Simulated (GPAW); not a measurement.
# 1T-IrSe2 monolayer in an electric field, part 2 of 2

Aim: the dipole that a field along the normal induces in 1T-IrSe2 monolayer.

GPAW 26.7.0; GPAW, PAW setups; layer in a repeated cell with vacuum, relaxation of atoms and in-plane cell (the session's first sound run).

So far. Step 4 (In a field): The dipole is now -0.0656 e Å, against -1.4e-4 in the run without a field. Step 5 (Field on): The dipole is now -0.0328 e Å, against -1.4e-4 in the run without a field.

## 8. In a field (continued)

Level of this step: GPAW, PAW setups; slab in vacuum (GPAW).

Table of electrostatic potential energy of an electron (without an applied field's), less the Fermi level, planar mean by z:

| z (Å) | electrostatic potential energy of an electron (without an applied field's), less the Fermi level, planar mean (eV) |
| --- | --- |
| 0.0 | 5.38 |
| 0.5 | 5.62 |
| 1.0 | 5.62 |
| 1.5 | 5.62 |
| 2.0 | 5.62 |
| 2.5 | 5.62 |
| 3.0 | 5.62 |
| 3.5 | 5.62 |
| 4.0 | 5.62 |
| 4.5 | 5.62 |
| 5.0 | 5.62 |
| 5.5 | 5.59 |
| 6.0 | 5.50 |
| 6.5 | 5.09 |
| 7.0 | 3.32 |
| 7.5 | -3.71 |
| 8.0 | -15.4 |
| 8.5 | -8.32 |
| 9.0 | -12.2 |
| 9.5 | -13.8 |
| 10.0 | -7.94 |
| 10.5 | -15.2 |
| 11.0 | -6.63 |
| 11.5 | 2.14 |
| 12.0 | 4.45 |
| 12.5 | 4.97 |
| 13.0 | 5.09 |
| 13.5 | 5.12 |
| 14.0 | 5.12 |
| 14.5 | 5.13 |
| 15.0 | 5.13 |
| 15.5 | 5.13 |
| 16.0 | 5.13 |
| 16.5 | 5.13 |
| 17.0 | 5.13 |
| 17.5 | 5.13 |
| 18.0 | 5.13 |

The dipole is now 0.0328 e Å, against -1.4e-4 in the run without a field.

## 9. In a field

Contents of run.py:

```python
import json
import numpy as np
from ase import Atoms
from gpaw import GPAW, PW
from gpaw.external import ConstantElectricField

slab = Atoms(
    ['Se', 'Ir', 'Se'],
    positions=[
        [1.85591, 1.07151, 8.00000],
        [0.00000, 0.00000, 9.29964],
        [-0.00000, 2.14303, 10.59927]],
    cell=[[3.71183, -0.0, 0.0], [-1.85591, 3.21454, 0.0], [0.0, 0.0, 18.5993]],
    pbc=[True, True, False])

slab.calc = GPAW(mode=PW(400), xc='PBE', kpts={'size': (9, 9, 1), 'gamma': True},
                 occupations={'name': 'fermi-dirac', 'width': 0.05}, nbands='160%',
                 convergence={'density': 1e-05}, maxiter=200,
                 poissonsolver={'dipolelayer': 'xy'},
                 external=ConstantElectricField(0.2, [0, 0, 1]),
                 symmetry={'tolerance': 1e-3}, txt='slab.txt')
result = {}
energy = slab.get_potential_energy()
fermi = slab.calc.get_fermi_level()
v = slab.calc.get_electrostatic_potential().mean((0, 1)) - fermi
n = slab.calc.get_pseudo_density().mean((0, 1))
L = slab.cell[2, 2]
z = np.arange(len(v)) * L / len(v)
low, high = slab.positions[:, 2].min(), slab.positions[:, 2].max()
below, above = np.interp([low - 5.8, high + 5.8], z, v)
slopes = [np.interp(x, z, np.gradient(v, z)) for x in (low - 5.8, high + 5.8)]
eps = np.array([[slab.calc.get_eigenvalues(k, s) for k in range(len(slab.calc.get_ibz_k_points()))]
                for s in range(slab.calc.get_number_of_spins())]) - fermi
top, bottom = eps[eps < 0].max(), eps[eps > 0].min()
dipole = slab.get_dipole_moment()[2]
print(f'energy {energy:.4f} eV, Fermi level {fermi:.4f} eV, dipole {dipole:.5f} e A')
print(f'potential 5.8 A off the faces, from the Fermi level: lower {below:.4f} eV, upper {above:.4f} eV')
print(f'slope of the potential there: lower {slopes[0]:.5f}, upper {slopes[1]:.5f} eV/A')
print(f'nearest levels on the mesh: {top:.4f} and {bottom:.4f} eV')
print('magnetic moment', round(slab.get_magnetic_moment(), 3))
result.update(energy=energy, fermi=fermi, dipole=dipole, below=below, above=above, slopes=slopes, edges=[top, bottom],
              z=z.tolist(), v=v.tolist(), n=n.tolist(), positions=slab.positions.tolist(),
              forces=slab.get_forces(apply_constraint=False).tolist(), moments=slab.get_magnetic_moments().tolist())
json.dump(result, open('result.json', 'w'))
```

Started as:

```console
> OMP_NUM_THREADS=1 OPENBLAS_NUM_THREADS=1 python run.py
```

What it wrote:

```text
energy -16.8578 eV, Fermi level -1.8042 eV, dipole 0.06565 e A
potential 5.8 A off the faces, from the Fermi level: lower 5.8760 eV, upper 4.8801 eV
slope of the potential there: lower 0.00013, upper 0.00020 eV/A
nearest levels on the mesh: -0.0555 and 0.0235 eV
magnetic moment 0.0
```

Elapsed: 2.5 min, on 1 thread of Intel Xeon Platinum 8259CL at 2.50GHz (Skylake/Cascade Lake), shared host; peak memory 0.27 GiB.

The dipole is now 0.0656 e Å, against -1.4e-4 in the run without a field.

## 10. Field on

run.py, as its differences from that of step 9:

```diff
@@ -19,3 +19,3 @@
                  poissonsolver={'dipolelayer': 'xy'},
-                 external=ConstantElectricField(0.2, [0, 0, 1]),
+                 external=ConstantElectricField(0.3, [0, 0, 1]),
                  symmetry={'tolerance': 1e-3}, txt='slab.txt')
```

What it wrote:

```text
energy -16.8660 eV, Fermi level -1.8071 eV, dipole 0.09851 e A
potential 5.8 A off the faces, from the Fermi level: lower 6.1295 eV, upper 4.6350 eV
slope of the potential there: lower 0.00021, upper 0.00029 eV/A
nearest levels on the mesh: -0.0554 and 0.0231 eV
magnetic moment 0.0
```

It took 2.4 min on 1 thread; peak memory 0.27 GiB.

The dipole is now 0.0985 e Å, against -1.4e-4 in the run without a field.

## 11. The series

The members are put on one axis.

This step: induced dipole against applied field (GPAW 26.7.0).

Table of dipole along the normal by field:

| field (V/Å) | dipole along the normal (e·Å) |
| --- | --- |
| -0.200 | -0.0656 |
| -0.100 | -0.0328 |
| -0.050 | -0.0164 |
| 0.000 | -1.4e-4 |
| 0.050 | 0.0164 |
| 0.100 | 0.0328 |
| 0.200 | 0.0656 |
| 0.300 | 0.0985 |

## 12. A changed run

One more run, with changed settings.

This step: GPAW, PAW setups; slab in vacuum (GPAW 26.7.0).

run.py, as its differences from that of step 10:

```diff
@@ -4,3 +4,2 @@
 from gpaw import GPAW, PW
-from gpaw.external import ConstantElectricField
 
@@ -16,6 +15,5 @@
 slab.calc = GPAW(mode=PW(400), xc='PBE', kpts={'size': (9, 9, 1), 'gamma': True},
-                 occupations={'name': 'fermi-dirac', 'width': 0.05}, nbands='160%',
-                 convergence={'density': 1e-05}, maxiter=200,
+                 occupations={'name': 'fermi-dirac', 'width': 0.05}, nbands='80%',
+                 convergence={'density': 1e-05}, maxiter=100,
                  poissonsolver={'dipolelayer': 'xy'},
-                 external=ConstantElectricField(0.3, [0, 0, 1]),
                  symmetry={'tolerance': 1e-3}, txt='slab.txt')
```

What it wrote:

```text
ValueError: Too few bands!  Electrons: 27.0, bands: 80%
```

The job ended after 2.1 s (1 thread; peak memory 0.11 GiB).

The program refused the input before any cycle.

The program's message: “ValueError: Too few bands! Electrons: 27.0, bands: 80%”

The change that led to it: nbands = "80 % of the filled bands".

## 13. What came out

```yaml
work_function_both_faces: 5.38 eV
dipole_along_the_normal: -1.4e-4 e Å, near the numerical noise
induced_dipole_per_field: 0.328 e Å per V/Å
out_of_plane_polarisability_per_area_alpha_eps_0_a: 4.98 Å
```

**Reading.** The field induces 0.328 e Å per V/Å, a polarisable thickness α/(ε0 A) of 4.98 Å beside 2.60 Å between the outermost nuclei. A perfect conductor would give the distance between its two image planes; a dielectric of thickness t gives t(1 - 1/ε). The induced dipole is linear in the field over this range. The starting lattice was a guess from atomic radii; the relaxation moved it by 4 %. The cell holds an odd number of electrons, so without spin polarisation it must come out metallic and without a moment, whatever its true state. The layer's cell and atoms come from the relaxation; spin-orbit coupling and temperature are left out.

[Logs are printed without paths, hosts, clocks, repeated set-up lines and the standing remarks that a program may print on its own settings, such as how far it seeks lower states.]

[Hosts, paths, dates, database ids (printed as entryN), source tags and the programs' standing remarks are cut or masked in the printed files.]
